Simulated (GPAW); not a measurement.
Two runs on HfSeS (1T multilayer).

The cell holds 6 atoms: 2 Hf, 2 S and 2 Se. Its edges and angles: a = 3.618 Å, b = 3.618 Å, c = 20.100 Å, α = 90.0°, β = 90.0°, γ = 120.0°. It derives from HfSeS. Vacuum lies along c.

```xyz
6
Lattice="3.6180 0.0000 0.0000 -1.8090 3.1333 0.0000 0.0000 0.0000 20.1000" Properties=species:S:1:pos:R:3
Hf    0.0000    0.0000    7.2037
S     0.0000    2.0888    8.5952
Se    1.8090    1.0444    5.5917
Hf    0.0000    0.0000   13.0453
S     0.0000    2.0888   14.4317
Se    1.8090    1.0444   11.4308
```

The structure was relaxed with LDA. The runs that relaxed it are not among those shown. Spin-orbit coupling is left out unless a run names it.

The first (GPAW, one-shot HSE06 on LDA, PAW, 9×9×1 mesh, static) moved the gap on the mesh from 0.47 eV to 1.43 eV.

What gap does the second give (GPAW, G0W0 on LDA, PAW, 9×9×1 mesh, 172 bands, screening to 48 eV, full frequency, Hilbert transform)?

1.37 eV, that is −0.06 eV from the first. The hybrid holds a fixed share of exchange, while G0W0 computes the screening of this system.

These stock PAW sets were not made for GW; the filled d or f shell of Hf and Se lies in the frozen core, which bears on start and correction.

In the G0W0 run levels were corrected at 2 k points alone, so a gap called «on the mesh» is the least over those, and an edge elsewhere would be missed.

Measured cost of this study's runs, whether or not they are used above (GPAW, HfSeS, 6 atoms, cutoff 450 eV):

| run | level | k-mesh | bands | screening cutoff | frequencies | hardware | wall time |
| --- | --- | --- | --- | --- | --- | --- | --- |
| SCF | LDA | 12×12×1 | – | – | – | 8 MPI ranks of Arm Neoverse V1, shared host | 27 s |
| states at fixed density | LDA | 9×9×1 | 380 | – | – | 8 MPI ranks of Arm Neoverse V1, shared host | 5.4 min |
| G0W0 | LDA | 9×9×1 | 172 | 48 eV | full frequency | 8 MPI ranks of Arm Neoverse V1, shared host | 7.5 min |
| hybrid levels | HSE06 on LDA | 9×9×1 | – | – | – | 8 MPI ranks of Arm Neoverse V1, overloaded host | 22 s |

Each time is that of one step. Some steps read the files of earlier runs, which need not all be listed here.

[Paths, hosts, dates, memory and timing lines, banners, echoed tables and standing remarks are left out of the program output.]

[Logs are printed without paths, hosts, clocks, repeated set-up lines and the standing remarks that a program may print on its own settings, such as how far it seeks lower states.]

[Runs of the session that timed out or met a known fault of the program may be left out.]

[Hosts, paths, dates, database ids (printed as entryN), source tags and the programs' standing remarks are cut or masked in the printed files.]
